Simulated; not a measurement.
# KMnF3 (cubic perovskite) (Pm-3m): how robust is the cRPA U?

Wanted: the sensitivity and cost of U and J for KMnF3 (cubic perovskite) (Pm-3m).

Method: constrained RPA on LDA, plane waves, PAW.

The structure was built from a prototype and need not be the compound's stable phase.

## 1. Set-up

Symmetry: Pm-3m, No. 221, cubic system. The conventional cell has a = 3.869 Å, b = 3.869 Å, c = 3.869 Å, α = 90.00°, β = 90.00°, γ = 90.00°. Nearest to K lie 12 F at 2.74 Å. Mn has 6 F at 1.93 Å nearest. Nearest to F lie 2 Mn at 1.93 Å and 4 K at 2.74 Å. Farther neighbours and most contacts between anions are not listed.

The structure was relaxed with LDA. The structure type comes from a generator and need not be one that this composition takes. The structure was generated from a model, not taken from a measurement. The runs that relaxed it are not among those shown. The program's search for lower electronic states was switched off, so nothing shows that the state found is the lowest. The default PAW set here is soft_2. Its files were made with PBE.

## 2. Base: Mn d, bands v3 to c2, 4×4×4 mesh, medium accuracy

Constrained RPA screens the interaction with every transition except those inside the target bands, which a later many-body model would treat itself.

Contents of input.yaml:

```yaml
crystal:
  lattice:
    - [0.0, -3.86870287, 0.0]
    - [0.0, 0.0, 3.86870287]
    - [-3.86870287, 0.0, 0.0]
  atoms:
    - { symbol: K, position: [0.0, 0.0, 0.0] }
    - { symbol: Mn, position: [0.5, 0.5, 0.5] }
    - { symbol: F, position: [0.5, 0.5, 0.0] }
    - { symbol: F, position: [0.5, 0.0, 0.5] }
    - { symbol: F, position: [0.0, 0.5, 0.5] }
kpoints:
  mp_grid: { grid: [6, 6, 6] }
hamiltonian:
  xc: lda
scf:
  occupations: { method: gaussian, width: 0.08 }
  n_extra_bands: 19
  max_iter: 150
  lower_state_search: "off"
output:
  crpa:
    kmesh: [4, 4, 4]
    target_bands: [v3, c2]
    projections: [{ species: Mn, l: d, shell: 3 }]
  local_orbitals:
    kmesh: [8, 8, 8]
    orbitals: [{ species: Mn, l: d, shell: 3 }]
    window: { bands: [v3, c2] }
    seedname: lo
```

Run with:

```
dft run input.yaml --threads 4 --pin off --max-ram 9216MiB --backend cpu --events-out ev --progress --plain --runs-dir out
```

Numbers of over 12 decimals in the logs are rounded to 6 here.

The log of the run:

```text
scf.n_extra_bands = 19 over 23 filled bands (N_el = 45.0): the run solves 42 bands
Engine: dft, aarch64-unknown-linux-gnu
Pseudopotentials: kind: paw
Pseudopotential: K, paw, valence charge 9, recommended cutoff 420 eV (normal), K.paw
Pseudopotential: Mn, paw, valence charge 15, recommended cutoff 420 eV (normal), Mn.paw
Pseudopotential: F, paw, valence charge 7, recommended cutoff 420 eV (normal), F.paw
Functional definition: SPW92
  exchange = slater_x
  correlation = pw_c
Crystal: 5 atoms, lattice volume = 57.902 Å³
Basis set: ecut = 420 eV, 1141 PW (Γ)
Bands: 42, of which v1, the nominal top of the filled ones, is band 23 counted from 1 (22 counted from 0)
Symmetry: 48 space group operations
Space group: Pm-3m (ITA 221), of the structure as read, at distance tolerance 3.9e-5 Å
k-points: 20 of 216
Non-local potential: K, projectors of the file, l = 0: 3, l = 1: 2, l = 2: 2
Non-local potential: Mn, projectors of the file, l = 0: 3, l = 1: 2, l = 2: 3, l = 3: 1
Non-local potential: F, projectors of the file, l = 0: 2, l = 1: 2, l = 2: 1
PAW form: soft (Blöchl's): semilocal exchange-correlation on the pseudo side does not see the compensation charge
PAW frozen core: K, regenerated for the run's functional, and the local potential with it (the file was generated under x = pbe(κ = 0.804, μ = 0.219515), c = pbe(β = 0.066725))
PAW frozen core: Mn, regenerated for the run's functional, and the local potential with it (the file was generated under x = pbe(κ = 0.804, μ = 0.219515), c = pbe(β = 0.066725))
PAW frozen core: F, regenerated for the run's functional, and the local potential with it (the file was generated under x = pbe(κ = 0.804, μ = 0.219515), c = pbe(β = 0.066725))
PAW one-centre angular grid: K, 110 points (default); XC on 64 Gauss nodes
PAW one-centre angular grid: Mn, 590 points (default); XC on 64 Gauss nodes
PAW one-centre angular grid: F, 110 points (default); XC on 64 Gauss nodes
Initial density: superposition of atomic densities (neutral atoms: chi_scale 0, normalization atom), corrected by the library's trained network
Initial wavefunctions: pseudopotential atomic-orbital guess
Functional: x = slater, c = lda
SCF iter   1: F=—  HF=-7720.918511 eV  |F-HF|=—  |Δ(HF+E_count)|=         —  Δρ=2.29e-2  dr2=1.84e-1  ethr=1.77e-3  ⟨swp⟩=5.2  Hψ=3580  notcnv=0  defer=167
preconditioner: auto → LDOS  [metal: Δε(μ)=0.006 eV  Ē_g=21.113 eV  σ=0.080 eV  W_gap=0.05  n_scr=18 (ndim 8)  ℏωp=28.9 eV  f_vac=0.044  D(μ)=6.25/eV (n_scr^D=80)  β→1.0]
SCF iter   2: F=—  HF=-7720.889756 eV  |F-HF|=—  |Δ(HF+E_count)|=   2.88e-2  Δρ=1.76e-2  dr2=8.46e-2  ethr=4.09e-4  ⟨swp⟩=2.1  Hψ=1555  notcnv=0  defer=226
[...]
NSCF: frozen V_eff on 38 k-points
NSCF: frozen V_eff on 10 k-points
[...]
cRPA screening: q 1/64
cRPA screening: q 2/64
cRPA screening: q 8/64 (q-point 3)
cRPA screening: q 11/64 (q-point 6)
cRPA screening: q 23/64 (q-point 7)
cRPA screening: q 35/64 (q-point 11)
cRPA screening: q 38/64 (q-point 22)
cRPA screening: q 46/64 (q-point 23)
cRPA screening: q 58/64 (q-point 27)
cRPA screening: q 64/64 (q-point 43)
SCF converged after 8 iterations
Free energy (F): -7720.858884 eV
Harris-Foulkes:  -7720.858884 eV  (|F-HF|=1.05e-8)
Internal energy: -7720.838565 eV  (E = F + TS)
E sigma→0 (E₀):  -7720.848725 eV
Entropy (-TS):   -0.020319 eV (-4.064 meV/atom)
Fermi energy:    10.404050 eV
--- Per-component energies (eV) ---
  E_band       = -417.488169
  E_kinetic    = 1180.357794
  E_local      = -4515.127163  (includes V_loc(G=0)·N_el)
  E_nonlocal   = 495.170993
  E_hartree    = 1784.733176
  E_xc         = -480.251066
  E_vxc        = -612.234742  (∫ρ·V_xc dr)
  E_paw        = -2550.770457  (= ΣΔE_a)
  E_vpaw       = -535.128626  (= ΣTr[D̂ρ^β])
  E_aug_tail   = 0.005985  (compensation charges beyond the density's cutoff)
  E_ewald      = -3635.939036
  E_core_change = 0.981208  (= ΣΔE_core)
  E_smearing   = -0.020319  (= −TS)
  E_closure    = 0.000000  (closes the sum)
  Σ components = -7720.858884   (vs F -7720.858884, Δ=0.00e0)
--- Band table (eV; the first three rows and the last of 20) ---
  k-point 0: bands = [... 19 lower, 4.0113, 9.3270, 9.3270, 9.3270, 10.3398, 10.3398, 12.4914, 14.7227, ... 15 higher]
  k-point 1: bands = [... 19 lower, 3.9319, 9.3440, 9.5477, 9.5477, 10.3431, 10.7148, 13.0132, 14.9904, ... 15 higher]
  k-point 2: bands = [... 19 lower, 3.8086, 9.3783, 9.9744, 9.9744, 10.3489, 11.2927, 14.2642, 15.5547, ... 15 higher]
  k-point 19: bands = [... 19 lower, 4.4015, 10.6983, 10.6983, 10.6983, 12.7972, 12.7972, 15.4176, 15.4176, ... 15 higher]
--- cRPA (band scheme, projected local orbitals): target bands 21..25 (1-based), 5 Wannier function(s), 4×4×4 mesh, 50 bands' worth read of 55 solved, ecut_chi 136.0 eV, v(q+G=0) probe_charge, pair densities all_electron ---
  bands read: the sum over 50 bands ends inside a degenerate multiplet in 7 slots, whose members it reads at an even weight; the widest, k=42: bands 49 to 51 (counted from 1) at 2/3 each
  χ-basis size per q: N_G = 203..228
  window electrons = 5.0000, filled by tetrahedron_uncorrected; constrained ε̄⁻¹(q = 0, 0) head = 0.381555; min gauge Gram eig = 0.7347
  Kanamori averages over each shell's own Wannier functions (sites counted from 0, functions from 1):
    Site 1, 3D, 5 of 5 d orbitals (Wannier functions 1, 2, 3, 4, 5; wannier90's mr 1, 2, 3, 4, 5):
      screened: U = 7.0050 eV, U' = 5.8798 eV, J = 0.5703 eV
      screened d-shell averages: U_bar = F0 = 6.1049 eV, J_bar = 0.7953 eV
      screened, to within: U = 1.7e-2 eV, U' = 1.7e-2 eV, J = 1.1e-3 eV
      screened d-shell averages, to within: U_bar = 1.6e-2 eV, J_bar = 1.5e-3 eV
      bare: V = 20.5126 eV, V' = 19.0861 eV, J = 0.6936 eV
      bare d-shell averages: V_bar = F0 = 19.3714 eV, J_bar = 0.9789 eV
  Hermiticity witness max|P − P†| over intra, direct and exchange elements: 1.07e-14 eV (screened), 2.76e-19 eV (bare)
  Reality witness max|Im| over intra, direct and exchange elements: 4.57e-18 eV (screened), 6.66e-18 eV (bare)
```

Run time: 62 s. Hardware: 4 threads of Arm Neoverse V2, shared host; peak memory 0.55 GiB; 3.9 min of CPU time.

Numbers from this step:

```
U                                                 : 7.005 eV
U prime (inter-orbital)                           : 5.880 eV
J                                                 : 0.5703 eV
bare V                                            : 20.51 eV
bare J                                            : 0.6936 eV
stated bound on U                                 : 0.01682 eV
U over bare V                                     : 0.3415
electrons in the window                           : 5.000
head of the constrained inverse dielectric matrix : 0.3816
least eigenvalue of the projection's overlap      : 0.7347
target functions                                  : 5
bands in the sums                                 : 50
r.m.s. miss of the model bands                    : 3.47e-5 eV
width of the target bands                         : 3.470 eV
weight of the projected orbitals in the window    : 0.8821
```

On the Mn d shell, screening brings the on-site interaction from 20.5 eV down to U = 7.01 eV.

## 3. Changed: 6×6×6 mesh

Changes to input.yaml since step 2:

```diff
@@ -22,9 +22,4 @@
   crpa:
-    kmesh: [4, 4, 4]
+    kmesh: [6, 6, 6]
     target_bands: [v3, c2]
     projections: [{ species: Mn, l: d, shell: 3 }]
-  local_orbitals:
-    kmesh: [8, 8, 8]
-    orbitals: [{ species: Mn, l: d, shell: 3 }]
-    window: { bands: [v3, c2] }
-    seedname: lo
```

The log of the run:

```text
[...]
Crystal: 5 atoms, lattice volume = 57.902 Å³
Basis set: ecut = 420 eV, 1141 PW (Γ)
Bands: 42, of which v1, the nominal top of the filled ones, is band 23 counted from 1 (22 counted from 0)
Symmetry: 48 space group operations
[...]
k-points: 20 of 216
[...]
SCF iter   1: F=—  HF=-7720.918511 eV  |F-HF|=—  |Δ(HF+E_count)|=         —  Δρ=2.29e-2  dr2=1.84e-1  ethr=1.77e-3  ⟨swp⟩=5.2  Hψ=3580  notcnv=0  defer=167
[...]
SCF iter   8: F=-7720.858884 eV  HF=-7720.858884 eV  |F-HF|=1.05e-8  |Δ(HF+E_count)|=   3.12e-8  Δρ=8.42e-6  dr2=2.20e-8  ethr=2.22e-10  ⟨swp⟩=10.2  Hψ=4075  notcnv=0
SCF 1 converged in 8 iterations: F = -7720.858884 eV  dr2 = 2.20e-8
[...]
NSCF: frozen V_eff on 20 k-points
[...]
cRPA screening: q 1/216
cRPA screening: q 2/216
cRPA screening: q 8/216 (q-point 3)
cRPA screening: q 14/216 (q-point 4)
cRPA screening: q 17/216 (q-point 8)
[...]
E sigma→0 (E₀):  -7720.848725 eV
Entropy (-TS):   -0.020319 eV (-4.064 meV/atom)
Fermi energy:    10.404050 eV
[...]
--- Band table (eV; the first three rows and the last of 20) ---
  k-point 0: bands = [... 19 lower, 4.0113, 9.3270, 9.3270, 9.3270, 10.3398, 10.3398, 12.4914, 14.7227, ... 15 higher]
  k-point 1: bands = [... 19 lower, 3.9319, 9.3440, 9.5477, 9.5477, 10.3431, 10.7148, 13.0132, 14.9904, ... 15 higher]
  k-point 2: bands = [... 19 lower, 3.8086, 9.3783, 9.9744, 9.9744, 10.3489, 11.2927, 14.2642, 15.5547, ... 15 higher]
  k-point 19: bands = [... 19 lower, 4.4015, 10.6983, 10.6983, 10.6983, 12.7972, 12.7972, 15.4176, 15.4176, ... 15 higher]
[...]
χ-basis size per q: N_G = 196..228
[...]
screened: U = 7.0038 eV, U' = 5.8785 eV, J = 0.5702 eV
      screened d-shell averages: U_bar = F0 = 6.1036 eV, J_bar = 0.7952 eV
      screened, to within: U = 1.7e-2 eV, U' = 1.7e-2 eV, J = 9.5e-4 eV
      screened d-shell averages, to within: U_bar = 1.5e-2 eV, J_bar = 1.4e-3 eV
      bare: V = 20.4980 eV, V' = 19.0717 eV, J = 0.6935 eV
      bare d-shell averages: V_bar = F0 = 19.3570 eV, J_bar = 0.9787 eV
[...]
[key lines of the parts left out:]
SCF converged after 8 iterations
Free energy (F): -7720.858884 eV
```

It took 6.5 min on 4 threads; peak memory 0.73 GiB.

This step gave:

* U: 7.004 eV
* U prime (inter-orbital): 5.879 eV
* J: 0.5702 eV
* bare V: 20.50 eV
* bare J: 0.6935 eV
* stated bound on U: 0.01619 eV
* U over bare V: 0.3417
* electrons in the window: 5.000
* head of the constrained inverse dielectric matrix: 0.3830
* least eigenvalue of the projection's overlap: 0.7347
* target functions: 5
* bands in the sums: 50
* width of the target bands: 3.470 eV
* weight of the projected orbitals in the window: 0.8821

On the Mn d shell, screening brings the on-site interaction from 20.5 eV down to U = 7.00 eV.

## 4. Changed: 2×2×2 mesh

Changes to input.yaml since step 3:

```diff
@@ -22,3 +22,3 @@
   crpa:
-    kmesh: [6, 6, 6]
+    kmesh: [2, 2, 2]
     target_bands: [v3, c2]
```

The log of the run:

```text
[...]
Crystal: 5 atoms, lattice volume = 57.902 Å³
Basis set: ecut = 420 eV, 1141 PW (Γ)
Bands: 42, of which v1, the nominal top of the filled ones, is band 23 counted from 1 (22 counted from 0)
Symmetry: 48 space group operations
[...]
k-points: 20 of 216
[...]
χ-basis size per q: N_G = 203..228
[...]
screened: U = 7.3819 eV, U' = 6.2384 eV, J = 0.5766 eV
      screened d-shell averages: U_bar = F0 = 6.4671 eV, J_bar = 0.8053 eV
      screened, to within: U = 1.2e-2 eV, U' = 1.2e-2 eV, J = 8.9e-4 eV
      screened d-shell averages, to within: U_bar = 1.1e-2 eV, J_bar = 1.3e-3 eV
      bare: V = 20.7729 eV, V' = 19.3342 eV, J = 0.7005 eV
      bare d-shell averages: V_bar = F0 = 19.6220 eV, J_bar = 0.9882 eV
[...]
[key lines of the parts left out:]
SCF converged after 8 iterations
Free energy (F): -7720.858884 eV
Fermi energy:    10.404050 eV
```

Run time: 7.6 s. Hardware: 4 threads; peak memory 0.46 GiB.

This step gave:

```
U                                                 : 7.382 eV
U prime (inter-orbital)                           : 6.238 eV
J                                                 : 0.5766 eV
bare V                                            : 20.77 eV
bare J                                            : 0.7005 eV
stated bound on U                                 : 0.01188 eV
U over bare V                                     : 0.3554
electrons in the window                           : 5.000
head of the constrained inverse dielectric matrix : 0.3618
least eigenvalue of the projection's overlap      : 0.7347
target functions                                  : 5
bands in the sums                                 : 50
width of the target bands                         : 3.470 eV
weight of the projected orbitals in the window    : 0.8821
```

On the Mn d shell, screening brings the on-site interaction from 20.8 eV down to U = 7.38 eV.

## 5. Changed: sums over states

Changes to input.yaml since step 4:

```diff
@@ -22,4 +22,7 @@
   crpa:
-    kmesh: [2, 2, 2]
+    kmesh: [4, 4, 4]
     target_bands: [v3, c2]
     projections: [{ species: Mn, l: d, shell: 3 }]
+    accuracy: sum_over_states
+    n_empty_bands: 92
+    ecut_chi: 136
```

The log of the run:

```text
[...]
Crystal: 5 atoms, lattice volume = 57.902 Å³
Basis set: ecut = 420 eV, 1141 PW (Γ)
Bands: 42, of which v1, the nominal top of the filled ones, is band 23 counted from 1 (22 counted from 0)
Symmetry: 48 space group operations
[...]
k-points: 20 of 216
[...]
χ-basis size per q: N_G = 203..228
[...]
U and J over all bands: no bound (output.crpa.accuracy: sum_over_states); those below are of the sums over the bands read on the sphere of ecut_chi, with what the atoms add
[...]
screened: U = 7.0829 eV, U' = 5.8628 eV, J = 0.5996 eV
      screened d-shell averages: U_bar = F0 = 6.1068 eV, J_bar = 0.8436 eV
      bare: V = 20.5126 eV, V' = 19.0861 eV, J = 0.6936 eV
      bare d-shell averages: V_bar = F0 = 19.3714 eV, J_bar = 0.9789 eV
[...]
[key lines of the parts left out:]
SCF converged after 8 iterations
Free energy (F): -7720.858884 eV
Fermi energy:    10.404050 eV
```

Run time: 8.6 s. Hardware: 4 threads; peak memory 0.58 GiB; 31 s of CPU time.

This variant gives U = 7.08 eV against 7.01 eV. It is a finite sum over empty states with no bound on its error and stays out of the table below.

## 6. Changed: smooth pair densities

Changes to input.yaml since step 5:

```diff
@@ -25,4 +25,2 @@
     projections: [{ species: Mn, l: d, shell: 3 }]
-    accuracy: sum_over_states
-    n_empty_bands: 92
-    ecut_chi: 136
+    pair_densities: pseudo
```

The log of the run:

```text
[...]
Crystal: 5 atoms, lattice volume = 57.902 Å³
Basis set: ecut = 420 eV, 1141 PW (Γ)
Bands: 42, of which v1, the nominal top of the filled ones, is band 23 counted from 1 (22 counted from 0)
Symmetry: 48 space group operations
[...]
k-points: 20 of 216
[...]
screened, to within: U = 2.2e-3 eV, U' = 2.2e-3 eV, J = 1.9e-4 eV
      screened d-shell averages, to within: U_bar = 1.9e-3 eV, J_bar = 2.5e-4 eV
      screened, sum over states alone: U = 7.6095 eV, U' = 6.2502 eV, J = 0.6687 eV
      screened d-shell averages, sum over states alone: U_bar = F0 = 6.5221 eV, J_bar = 0.9406 eV
      bare: V = 20.5126 eV, V' = 19.0861 eV, J = 0.6936 eV
      bare d-shell averages: V_bar = F0 = 19.3714 eV, J_bar = 0.9789 eV
[...]
[key lines of the parts left out:]
SCF converged after 8 iterations
Free energy (F): -7720.858884 eV
Fermi energy:    10.404050 eV
```

Wall time 86 s (4 threads); peak memory 0.47 GiB.

This step gave:

```
U                                                 : 7.053 eV
U prime (inter-orbital)                           : 5.879 eV
J                                                 : 0.5968 eV
bare V                                            : 20.51 eV
bare J                                            : 0.6936 eV
stated bound on U                                 : 0.002144 eV
U over bare V                                     : 0.3438
electrons in the window                           : 5.000
head of the constrained inverse dielectric matrix : 0.3819
least eigenvalue of the projection's overlap      : 0.7347
target functions                                  : 5
bands in the sums                                 : 50
width of the target bands                         : 3.470 eV
weight of the projected orbitals in the window    : 0.8821
```

On the Mn d shell, screening brings the on-site interaction from 20.5 eV down to U = 7.05 eV.

## 7. Changed: more bands than orbitals

Changes to input.yaml since step 6:

```diff
@@ -23,4 +23,3 @@
     kmesh: [4, 4, 4]
-    target_bands: [v3, c2]
+    target_bands: [v3, c3]
     projections: [{ species: Mn, l: d, shell: 3 }]
-    pair_densities: pseudo
```

The log of the run:

```text
Error: invalid value for `output.crpa.projections`: 5 orbital(s) selected but the target window spans 6 band(s); name one orbital per band of it
```

It took 0.08 s on 4 threads; peak memory 0.084 GiB.

The program refused the input before any cycle.

The program's message: “Error: invalid value for `output.crpa.projections`: 5 orbital(s) selected but the target window spans 6 band(s); name one orbital per band of it”

The fault put into this input: more bands than orbitals.

[end of part 1 of 2]

[Paths, hosts, dates, memory and timing lines, banners, echoed tables and standing remarks are left out of the program output.]

[Logs are printed without paths, hosts, clocks, repeated set-up lines and the standing remarks that a program may print on its own settings, such as how far it seeks lower states.]

[Runs of the session that timed out or met a known fault of the program may be left out.]

[Hosts, paths, dates, database ids (printed as entryN), source tags and the programs' standing remarks are cut or masked in the printed files.]
